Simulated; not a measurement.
**How cost and error scale: AlP(100) slab, H on both faces (72 atoms) repeated**

How do plane waves and support functions scale when AlP(100) slab, H on both faces (72 atoms) is repeated?

Calculated with an electronic-structure code; Kohn-Sham DFT, RPBE, PAW (set soft_2), plane waves.

### 1. Starting point

The cell holds 72 atoms: 18 Al, 18 P and 36 H. Its edges and angles: a = 11.589 Å, b = 11.589 Å, c = 15.829 Å, α = 90.0°, β = 90.0°, γ = 90.0°. It derives from AlP (zinc-blende). Zinc-blende AlP (a = 5.463 Å), (100) slab of 4 atomic planes, 3 x 3 surface cells, H on the broken bonds of both faces, 10 Å of vacuum; displaced by a Gaussian of 0.02 Å. Regions: slab, 36 atoms (18 Al and 18 P); hydrogen, 36 atoms (36 H). Vacuum lies along c.

What the set-up can't give: Caps of real hydrogen don't mimic the fractional bonds of a polar compound, so surface states and strained caps may belong to the model. Beside vacuum, support functions can miss their usual error bounds without a warning.

### 2. Plane waves, typed cell on a dense mesh

The typed cell on a k-mesh is the yardstick: it samples like Γ on the cell repeated as often as the mesh has points along each axis. Its own convergence isn't tested.

input.yaml

```yaml
crystal:
  lattice:
    - [11.58877, 0.0, 0.0]
    - [0.0, 11.58877, 0.0]
    - [0.0, 0.0, 15.8293]
  atoms:
    - { symbol: Al, position: [0.26542, 0.16781, 0.45244] }
    - { symbol: P, position: [0.26796, 0.33433, 0.3706] }
    - { symbol: Al, position: [0.10083, 0.33669, 0.62662] }
    - { symbol: P, position: [0.10318, 0.16805, 0.54036] }
    - { symbol: Al, position: [0.26675, 0.5018, 0.45224] }
    - { symbol: P, position: [0.26358, 0.66847, 0.36798] }
    - { symbol: Al, position: [0.10008, 0.66671, 0.62743] }
    - { symbol: P, position: [0.09837, 0.50059, 0.53959] }
    - { symbol: Al, position: [0.26592, 0.83328, 0.45234] }
    - { symbol: P, position: [0.26851, 0.0034, 0.36776] }
    - { symbol: Al, position: [0.10175, 0.00063, 0.62886] }
    - { symbol: P, position: [0.10453, 0.83765, 0.54062] }
    - { symbol: Al, position: [0.60035, 0.16857, 0.45365] }
    - { symbol: P, position: [0.59712, 0.33364, 0.36635] }
    - { symbol: Al, position: [0.43488, 0.33348, 0.62422] }
    - { symbol: P, position: [0.43495, 0.16929, 0.54145] }
    - { symbol: Al, position: [0.60081, 0.49892, 0.45362] }
    - { symbol: P, position: [0.59997, 0.66512, 0.36541] }
    - { symbol: Al, position: [0.43506, 0.66554, 0.6276] }
    - { symbol: P, position: [0.43524, 0.50246, 0.54004] }
    - { symbol: Al, position: [0.60012, 0.8337, 0.45403] }
    - { symbol: P, position: [0.60034, 0.00125, 0.36924] }
    - { symbol: Al, position: [0.43437, 0.00022, 0.6286] }
    - { symbol: P, position: [0.43044, 0.8361, 0.5386] }
    - { symbol: Al, position: [0.93402, 0.16842, 0.45267] }
    - { symbol: P, position: [0.9362, 0.33256, 0.36803] }
    - { symbol: Al, position: [0.76697, 0.33537, 0.626] }
    - { symbol: P, position: [0.76689, 0.16357, 0.54117] }
    - { symbol: Al, position: [0.93175, 0.50005, 0.45328] }
    - { symbol: P, position: [0.93004, 0.66915, 0.36752] }
    - { symbol: Al, position: [0.76665, 0.66405, 0.626] }
    - { symbol: P, position: [0.76558, 0.49995, 0.53931] }
    - { symbol: Al, position: [0.93172, 0.83585, 0.45345] }
    - { symbol: P, position: [0.92751, 0.99534, 0.36834] }
    - { symbol: Al, position: [0.76744, 0.00215, 0.62653] }
    - { symbol: P, position: [0.76502, 0.83342, 0.53928] }
    - { symbol: H, position: [0.36649, 0.33244, 0.31772] }
    - { symbol: H, position: [0.16743, 0.333, 0.31645] }
    - { symbol: H, position: [0.98907, 0.33241, 0.68597] }
    - { symbol: H, position: [0.21406, 0.33551, 0.68293] }
    - { symbol: H, position: [0.16768, 0.6681, 0.31542] }
    - { symbol: H, position: [0.36448, 0.66266, 0.31681] }
    - { symbol: H, position: [0.98933, 0.66682, 0.68359] }
    - { symbol: H, position: [0.21146, 0.66259, 0.68262] }
    - { symbol: H, position: [0.16596, 0.99842, 0.31684] }
    - { symbol: H, position: [0.36603, 0.00153, 0.31708] }
    - { symbol: H, position: [0.2149, 0.99821, 0.68477] }
    - { symbol: H, position: [0.98684, 0.00195, 0.68476] }
    - { symbol: H, position: [0.50211, 0.33366, 0.3172] }
    - { symbol: H, position: [0.70211, 0.33387, 0.317] }
    - { symbol: H, position: [0.32115, 0.33043, 0.68394] }
    - { symbol: H, position: [0.54672, 0.33321, 0.68415] }
    - { symbol: H, position: [0.69824, 0.66763, 0.31693] }
    - { symbol: H, position: [0.49962, 0.66774, 0.31866] }
    - { symbol: H, position: [0.54366, 0.66604, 0.68225] }
    - { symbol: H, position: [0.32015, 0.66514, 0.68416] }
    - { symbol: H, position: [0.50142, 0.00247, 0.31502] }
    - { symbol: H, position: [0.69923, 0.99878, 0.31557] }
    - { symbol: H, position: [0.545, 0.99946, 0.68363] }
    - { symbol: H, position: [0.32016, 0.99882, 0.68515] }
    - { symbol: H, position: [0.83121, 0.33737, 0.31709] }
    - { symbol: H, position: [0.03391, 0.33479, 0.31771] }
    - { symbol: H, position: [0.65657, 0.33253, 0.68305] }
    - { symbol: H, position: [0.88014, 0.33149, 0.68165] }
    - { symbol: H, position: [0.83387, 0.66688, 0.31838] }
    - { symbol: H, position: [0.03146, 0.66758, 0.31364] }
    - { symbol: H, position: [0.65813, 0.6651, 0.68403] }
    - { symbol: H, position: [0.87714, 0.66457, 0.684] }
    - { symbol: H, position: [0.03345, 0.0002, 0.3134] }
    - { symbol: H, position: [0.83339, 0.00029, 0.31516] }
    - { symbol: H, position: [0.87986, 0.99874, 0.68447] }
    - { symbol: H, position: [0.65606, 0.00057, 0.68447] }
kpoints:
  mp_grid: { grid: [3, 3, 1] }
hamiltonian:
  xc: rpbe
scf:
  occupations: { method: gaussian, width: 0.05 }
output:
  forces: true
  populations: true
  dos:
    method: { smearing: { sigma: 0.1 } }
    de: 0.1
    projected:
      site_lists:
        Al: [Al]
        H: [H]
        P: [P]
        slab: [0, 1, 2, 3, 4, 5, 6, 7, 8, 9, 10, 11, 12, 13, 14, 15, 16, 17, 18, 19, 20, 21, 22, 23, 24, 25, 26, 27, 28, 29, 30, 31, 32, 33, 34, 35]
        hydrogen: [36, 37, 38, 39, 40, 41, 42, 43, 44, 45, 46, 47, 48, 49, 50, 51, 52, 53, 54, 55, 56, 57, 58, 59, 60, 61, 62, 63, 64, 65, 66, 67, 68, 69, 70, 71]
  eigenvalues: true
```

Launch:

```bash
> dft run input.yaml --threads 4 --pin off --max-ram 15872MiB --backend cpu --events-out ev --progress --plain --runs-dir out
```

Numbers of over 12 decimals in the logs are rounded to 6 here.

Output:

```text
Engine: dft, aarch64-unknown-linux-gnu
Pseudopotentials: kind: paw
Pseudopotential: Al, paw, valence charge 3, recommended cutoff 420 eV (normal), Al.paw
Pseudopotential: P, paw, valence charge 5, recommended cutoff 420 eV (normal), P.paw
Pseudopotential: H, paw, valence charge 1, recommended cutoff 420 eV (normal), H.paw
Functional definition: RPBE
  parameter kappa = 0.804
  parameter beta = 0.066725
  exchange = rpbe_x(kappa = kappa, mu = beta*pi^2/3)
  correlation = pbe_c(beta = beta)
Crystal: 72 atoms, lattice volume = 2125.869 Å³
Basis set: ecut = 420 eV, 41605 PW (Γ), exchange–correlation on 160×160×216 points (8 copies of the dense FFT grid, shifted against one another)
Bands: 162, of which v1, the nominal top of the filled ones, is band 90 counted from 1 (89 counted from 0)
Symmetry: 1 space group operations
Space group: P1 (ITA 1), of the structure as read, at distance tolerance 1.3e-4 Å
k-points: 5 of 9 (time reversal used)
Non-local potential: Al, projectors of the file, l = 0: 2, l = 1: 2, l = 2: 1
Non-local potential: P, projectors of the file, l = 0: 2, l = 1: 2, l = 2: 2
Non-local potential: H, projectors of the file, l = 0: 2, l = 1: 1
PAW form: soft (Blöchl's): semilocal exchange-correlation on the pseudo side does not see the compensation charge
PAW frozen core: Al, regenerated for the run's functional, and the local potential with it (the file was generated under x = pbe(κ = 0.804, μ = 0.219515), c = pbe(β = 0.066725))
PAW frozen core: P, regenerated for the run's functional, and the local potential with it (the file was generated under x = pbe(κ = 0.804, μ = 0.219515), c = pbe(β = 0.066725))
PAW one-centre angular grid: Al, 110 points (default); XC on 64 Gauss nodes
PAW one-centre angular grid: P, 110 points (default); XC on 64 Gauss nodes
PAW one-centre angular grid: H, 110 points (default); XC on 64 Gauss nodes
Initial density: superposition of atomic densities (neutral atoms: chi_scale 0, normalization atom), corrected by the library's trained network
Initial wavefunctions: pseudopotential atomic-orbital guess
Functional: x = rpbe, c = pbe(β = 0.066725)
SCF iter   1: F=—  HF=-23961.874753 eV  |F-HF|=—  |Δ(HF+E_count)|=         —  Δρ=7.90e-3  dr2=7.90e0  ethr=1.77e-3  ⟨swp⟩=9.4  Hψ=5256  notcnv=0  defer=159
preconditioner: auto → Resta (q_TF=auto, 1.808 Å⁻¹)  ε∞=2.3  [insulator: Δε(μ)=0.187 eV  Ē_g=9.399 eV  σ=0.050 eV  W_gap=0.99  n_scr=220 (ndim 8)  ℏωp=10.8 eV  f_vac=0.467  D(μ)=0.26/eV (n_scr^D=0)  ε∞_Penn≈2.3  vacuum switching on, ρ_ref=6.4e-3 e/Å³]
SCF iter   2: F=—  HF=-23962.509164 eV  |F-HF|=—  |Δ(HF+E_count)|=   6.34e-1  Δρ=1.30e-2  dr2=3.42e1  ethr=1.77e-3  ⟨swp⟩=2.8  Hψ=1024  notcnv=0  defer=331  recentre
preconditioner: auto → LDOS  [metal: Δε(μ)=0.011 eV  Ē_g=8.642 eV  σ=0.050 eV  W_gap=0.12  n_scr=220 (ndim 8)  ℏωp=10.4 eV  f_vac=0.471  D(μ)=38.75/eV (n_scr^D=228)  β→1.0]
SCF iter   3: F=—  HF=-23961.207681 eV  |F-HF|=—  |Δ(HF+E_count)|=    1.30e0  Δρ=5.11e-3  dr2=3.47e0  ethr=1.77e-3  ⟨swp⟩=2.0  Hψ=997  notcnv=0  defer=242
SCF iter   4: F=—  HF=-23960.891411 eV  |F-HF|=—  |Δ(HF+E_count)|=   3.16e-1  Δρ=2.30e-3  dr2=6.87e-1  ethr=1.77e-3  ⟨swp⟩=1.2  Hψ=936  notcnv=0  defer=296
SCF iter   5: F=—  HF=-23960.899064 eV  |F-HF|=—  |Δ(HF+E_count)|=   7.65e-3  Δρ=2.51e-3  dr2=1.09e0  ethr=3.82e-4  ⟨swp⟩=2.0  Hψ=520  notcnv=0  defer=322
SCF iter   6: F=—  HF=-23960.856255 eV  |F-HF|=—  |Δ(HF+E_count)|=   4.28e-2  Δρ=1.28e-3  dr2=1.57e-1  ethr=3.82e-4  ⟨swp⟩=2.0  Hψ=538  notcnv=0  defer=322
SCF iter   7: F=—  HF=-23960.847380 eV  |F-HF|=—  |Δ(HF+E_count)|=   8.88e-3  Δρ=5.14e-4  dr2=2.87e-2  ethr=8.71e-5  ⟨swp⟩=2.2  Hψ=956  notcnv=0  defer=310
SCF iter   8: F=—  HF=-23960.845933 eV  |F-HF|=—  |Δ(HF+E_count)|=   1.45e-3  Δρ=1.84e-4  dr2=2.88e-3  ethr=1.59e-5  ⟨swp⟩=1.4  Hψ=518  notcnv=0  defer=310
SCF iter   9: F=—  HF=-23960.845904 eV  |F-HF|=—  |Δ(HF+E_count)|=   2.99e-5  Δρ=8.69e-5  dr2=9.63e-4  ethr=1.60e-6  ⟨swp⟩=2.0  Hψ=556  notcnv=0  defer=310
SCF iter  10: F=—  HF=-23960.845914 eV  |F-HF|=—  |Δ(HF+E_count)|=   1.05e-5  Δρ=5.93e-5  dr2=4.32e-4  ethr=5.35e-7  ⟨swp⟩=1.8  Hψ=516  notcnv=0  defer=310
SCF iter  11: F=—  HF=-23960.845909 eV  |F-HF|=—  |Δ(HF+E_count)|=   4.54e-6  Δρ=2.02e-5  dr2=1.56e-5  ethr=2.40e-7  ⟨swp⟩=1.8  Hψ=505  notcnv=0  defer=310
SCF iter  12: F=—  HF=-23960.846179 eV  |F-HF|=—  |Δ(HF+E_count)|=   2.69e-4  Δρ=1.03e-5  dr2=4.85e-6  ethr=8.66e-9  ⟨swp⟩=2.2  Hψ=929  notcnv=0  defer=310
SCF iter  13: F=—  HF=-23960.846180 eV  |F-HF|=—  |Δ(HF+E_count)|=   8.47e-7  Δρ=6.15e-6  dr2=1.97e-6  ethr=2.70e-9  ⟨swp⟩=2.8  Hψ=915  notcnv=0  defer=310
SCF iter  14: F=—  HF=-23960.846180 eV  |F-HF|=—  |Δ(HF+E_count)|=   6.31e-8  Δρ=4.04e-6  dr2=8.86e-7  ethr=1.09e-9  ⟨swp⟩=2.6  Hψ=836  notcnv=0  defer=310
SCF iter  15: F=—  HF=-23960.846180 eV  |F-HF|=—  |Δ(HF+E_count)|=   4.10e-8  Δρ=2.68e-6  dr2=4.06e-7  ethr=4.92e-10  ⟨swp⟩=2.8  Hψ=754  notcnv=0  defer=310
SCF iter  16: F=—  HF=-23960.846180 eV  |F-HF|=—  |Δ(HF+E_count)|=   4.22e-8  Δρ=1.31e-6  dr2=1.02e-7  ethr=2.25e-10  ⟨swp⟩=2.0  Hψ=703  notcnv=0  defer=310
SCF iter  17: F=-23960.846180 eV  HF=-23960.846180 eV  |F-HF|=1.84e-8  |Δ(HF+E_count)|=   5.57e-9  Δρ=7.90e-7  dr2=3.17e-8  ethr=5.56e-11  ⟨swp⟩=24.2  Hψ=7513  notcnv=0
SCF 1 converged in 17 iterations: F = -23960.846180 eV  dr2 = 3.17e-8
  greatest PAW one-centre occupation: 0.784 electrons in one spin orbital (limit 2), on the P atom at site 1 (counted from 0), in its partial waves of l = 0
SCF converged after 17 iterations
Free energy (F): -23960.846180 eV
Harris-Foulkes:  -23960.846180 eV  (|F-HF|=1.84e-8)
Internal energy: -23960.813534 eV  (E = F + TS)
E sigma→0 (E₀):  -23960.829857 eV
Entropy (-TS):   -0.032645 eV (-0.453 meV/atom)
Fermi energy:    0.967113 eV
--- Per-component energies (eV) ---
  E_band       = -1073.231463
  E_kinetic    = 2200.744919
  E_local      = -21321.077313  (includes V_loc(G=0)·N_el)
  E_nonlocal   = 853.678051
  E_hartree    = 9724.336711
  E_xc         = -2158.320084
  E_vxc        = -2034.441900  (∫ρ·V_xc dr)
  E_paw        = -18793.057601  (= ΣΔE_a)
  E_vpaw       = -220.763868  (= ΣTr[D̂ρ^β])
  E_aug_tail   = -0.044591  (compensation charges beyond the density's cutoff)
  E_ewald      = 5533.786980
  E_core_change = -0.860606  (= ΣΔE_core)
  E_smearing   = -0.032645  (= −TS)
  E_closure    = 0.000000  (closes the sum)
  Σ components = -23960.846180   (vs F -23960.846180, Δ=0.00e0)
--- Forces (eV/Å), atoms counted from 1 ---
  atom   1  Al     0.41733100    -0.07899551     1.29958657
  atom   2  P     -0.37488430     0.04089038    -0.38978612
  atom   3  Al    -0.19364223    -0.21659860     0.62939948
  atom   4  P     -0.38388114    -0.05435323    -0.86181893
  atom   5  Al    -0.03672600     0.07598834     1.32083883
  atom   6  P      0.68816548    -0.18322749     0.43189440
  atom   7  Al    -0.06042374     0.18557888     0.16518412
  atom   8  P      0.12345580     0.20526994    -1.13146769
  atom   9  Al     0.14925703     0.49194191     0.82352337
  atom  10  P     -0.74935832    -0.41462096     0.61834494
  atom  11  Al    -0.18031915     0.23550668     0.49598700
  atom  12  P     -0.66285265    -0.44014622    -1.06642710
  atom  13  Al     0.01154582     0.02046905     0.97420621
  atom  14  P      1.62402957     0.00876371     1.29733486
[...]
atom  71  H     -0.40604079    -0.00667074     0.00291500
  atom  72  H      0.35039565     0.02263573     0.07584627
  max |Σ_I F_I| component: 1.10e-4 eV/Å
--- Band table (eV; the first three rows and the last of 5) ---
  k-point 0: bands = ["-13.9648", "-13.6522", "-13.5336", "-13.4196", [... 146 levels ...], "4.7719", "4.8238", "4.8615", "4.9310", "4.9487", "5.0385", "5.0829", "5.0847", "5.1174", "5.1513", "5.1681", "5.2090"]
[...]
--- Löwdin populations: 72 sites ---
  site symbol       q [e]
     0     Al      2.6580
     1      P      4.9086
     2     Al      2.5588
[...]
71      H      1.1353
  spilling = 0.013252 (of n_electrons = 180.000000)
```

Elapsed: 2.2 min, on 4 threads of Arm Neoverse V1, shared host; peak memory 6.3 GiB; 8.8 min of CPU time.

The run gave:

| Property | Result |
| --- | --- |
| free energy | -23960.8462 eV |
| free energy per atom | -332.7895 eV/atom |
| SCF cycles | 17 |
| r.m.s. force component | 0.5513 eV/Å |
| longest force | 2.079 eV/Å |
| Fermi energy | 0.9671 eV |
| levels partly filled by over 2 per cent | 11 |
| spilling of the projection | 0.01325 |

The r.m.s. force component of 0.55 eV/Å sets the scale for the differences below.

### 3. Plane waves, 72 atoms

The typed cell is solved at Γ alone, the coarsest sampling of the series.

input.yaml, the sections that differ from step 2:

```yaml
kpoints:
  mp_grid: { grid: [1, 1, 1] }
output:
  forces: true
# crystal, hamiltonian, scf: as in step 2
```

Wall time 16 s (4 threads); peak memory 1.5 GiB; 61 s of CPU time.

It converged in 22 SCF cycles; the log is left out.

The energy lies 27.5 meV/atom above the dense-mesh reference.

### 4. Support functions, 72 atoms

The typed cell is solved at Γ alone, now in support functions.

This step: Kohn-Sham DFT, RPBE, PAW (set soft_2), localised support functions (medium).

Changes to input.yaml since step 3:

```diff
@@ -13,2 +13,5 @@
   occupations: { method: gaussian, width: 0.05 }
+  eigensolver: { kind: { support_functions: { accuracy: medium } } }
+  mixing: { beta: 0.4 }
+  max_iter: 150
 output:
```

Output:

```text
Warning: scf.eigensolver.kind.support_functions: disabling space-group detection — the functions' gradient is summed over unrotated k-points, so no spatial operation reduces the k-mesh or symmetrises the density; time reversal is kept, so that k and −k are solved as one point where they differ and the mesh holds both, and exact exchange and, on two spinor components, a DFT+U term hold to it where the run has them: [...]
settings of this run that can trade accuracy for cost: scf.eigensolver.kind.support_functions [...]
[...]
Crystal: 72 atoms, lattice volume = 2125.869 Å³
Basis set: ecut = 420 eV, 41605 PW (Γ), exchange–correlation on 160×160×216 points (8 copies of the dense FFT grid, shifted against one another)
Bands: 108, of which v1, the nominal top of the filled ones, is band 90 counted from 1 (89 counted from 0)
Symmetry: 1 space group operations
k-points: 1
[...]
SCF iter   1: F=—  HF=-23953.730635 eV  |F-HF|=—  |Δ(HF+E_count)|=         —  Δρ=4.40e-2  dr2=7.10e1  ethr=1.00e-1
[...]
SCF iter  40: F=—  HF=-23958.980131 eV  |F-HF|=—  |Δ(HF+E_count)|=   9.07e-5  Δρ=1.42e-5  dr2=1.76e-5  ethr=1.78e-8  κ⁻¹=1.2e-7(r=7)
SCF iter  41: F=-23958.980211 eV  HF=-23958.980211 eV  |F-HF|=3.20e-8  |Δ(HF+E_count)|=   8.03e-5  Δρ=7.69e-7  dr2=4.63e-8  ethr=9.77e-9
SCF 1 converged in 41 iterations: F = -23958.981918 eV  dr2 = 4.63e-8
[...]
SCF converged after 41 iterations
Stability not checked: this state was not tested for a lower state beside it, because the mixer in use, unlike msr1, does not test its closes by its own steps (another_mixer; see scf.mixing.algorithm and scf.lower_state_search)
Free energy (F): -23958.981918 eV
[...]
Internal energy: -23958.914944 eV  (E = F + TS)
E sigma→0 (E₀):  -23958.948431 eV
Entropy (-TS):   -0.066974 eV (-0.930 meV/atom)
Fermi energy:    0.801900 eV
[...]
Σ components = -23958.981918   (vs F -23958.981918, Δ=0.00e0)
--- Forces (eV/Å), atoms counted from 1 ---
  atom   1  Al     0.41500666    -0.07900870     1.04549405
  atom   2  P     -0.40027687     0.03032998    -0.26974010
  atom   3  Al    -0.20964673    -0.20129736     0.24632893
  atom   4  P     -0.40538798    -0.05224256    -0.78594131
[...]
atom  72  H      0.35752985     0.02225054     0.16866020
  max |Σ_I F_I| component: 5.43e-3 eV/Å
--- Band table (eV) ---
[...]
guard bands above this table: 10 of the run's 108 bands (output.publish_guard_bands: true publishes all)
[...]
```

Wall time 2.6 min (4 threads); peak memory 2.4 GiB.

The program notes that the band table was not solved further than the SCF left it and it switched symmetry off.

The energy lies 25.9 meV/atom above the dense-mesh reference, and 1.6 meV/atom below plane waves of the same size, an offset between the two bases that leaves the sampling error alike.

### 5. Plane waves, 288 atoms

The cell is repeated and solved at Γ in plane waves, whose cost grows towards the cube of the size.

This step: Kohn-Sham DFT, RPBE, PAW (set soft_2), plane waves.

input.yaml, the sections that differ from step 4:

```yaml
crystal:
  lattice:
    - [11.58877, 0.0, 0.0]
    - [0.0, 11.58877, 0.0]
    - [0.0, 0.0, 15.8293]
  atoms:
    [... the 72 atom lines of step 2 ...]
  supercell: [2, 2, 1]
scf:
  occupations: { method: gaussian, width: 0.05 }
# kpoints, hamiltonian, output: as in step 4
```

The job ended after 5.4 min (4 threads; peak memory 11 GiB; 21 min of CPU time).

The program repeats the typed cell 2×2×1 times, 288 atoms in all; totals in the log are those of the whole repeated cell, and force differences are taken after averaging over the copies of each atom.

It converged in 25 SCF cycles; the log is left out.

The energy lies 0.0366 meV/atom below the dense-mesh reference.

### 6. Support functions, 288 atoms

The repeated cell is solved at Γ in support functions.

This step: Kohn-Sham DFT, RPBE, PAW (set soft_2), localised support functions (medium).

Changes to input.yaml since step 5:

```diff
@@ -14,2 +14,5 @@
   occupations: { method: gaussian, width: 0.05 }
+  eigensolver: { kind: { support_functions: { accuracy: medium } } }
+  mixing: { beta: 0.2 }
+  max_iter: 150
 output:
```

Elapsed: 10 min, on 4 threads; peak memory 7.5 GiB.

The program repeats the typed cell 2×2×1 times, 288 atoms in all; totals in the log are those of the whole repeated cell, and force differences are taken after averaging over the copies of each atom.

It converged in 39 SCF cycles; the log is left out.

The energy lies 1.59 meV/atom below the dense-mesh reference, and 1.6 meV/atom below plane waves of the same size, an offset between the two bases that leaves the sampling error alike.

(Continued in part 2 of 2.)

[Logs are printed without paths, hosts, clocks, repeated set-up lines and the standing remarks that a program may print on its own settings, such as how far it seeks lower states.]

[Hosts, paths, dates, database ids (printed as entryN), source tags and the programs' standing remarks are cut or masked in the printed files.]
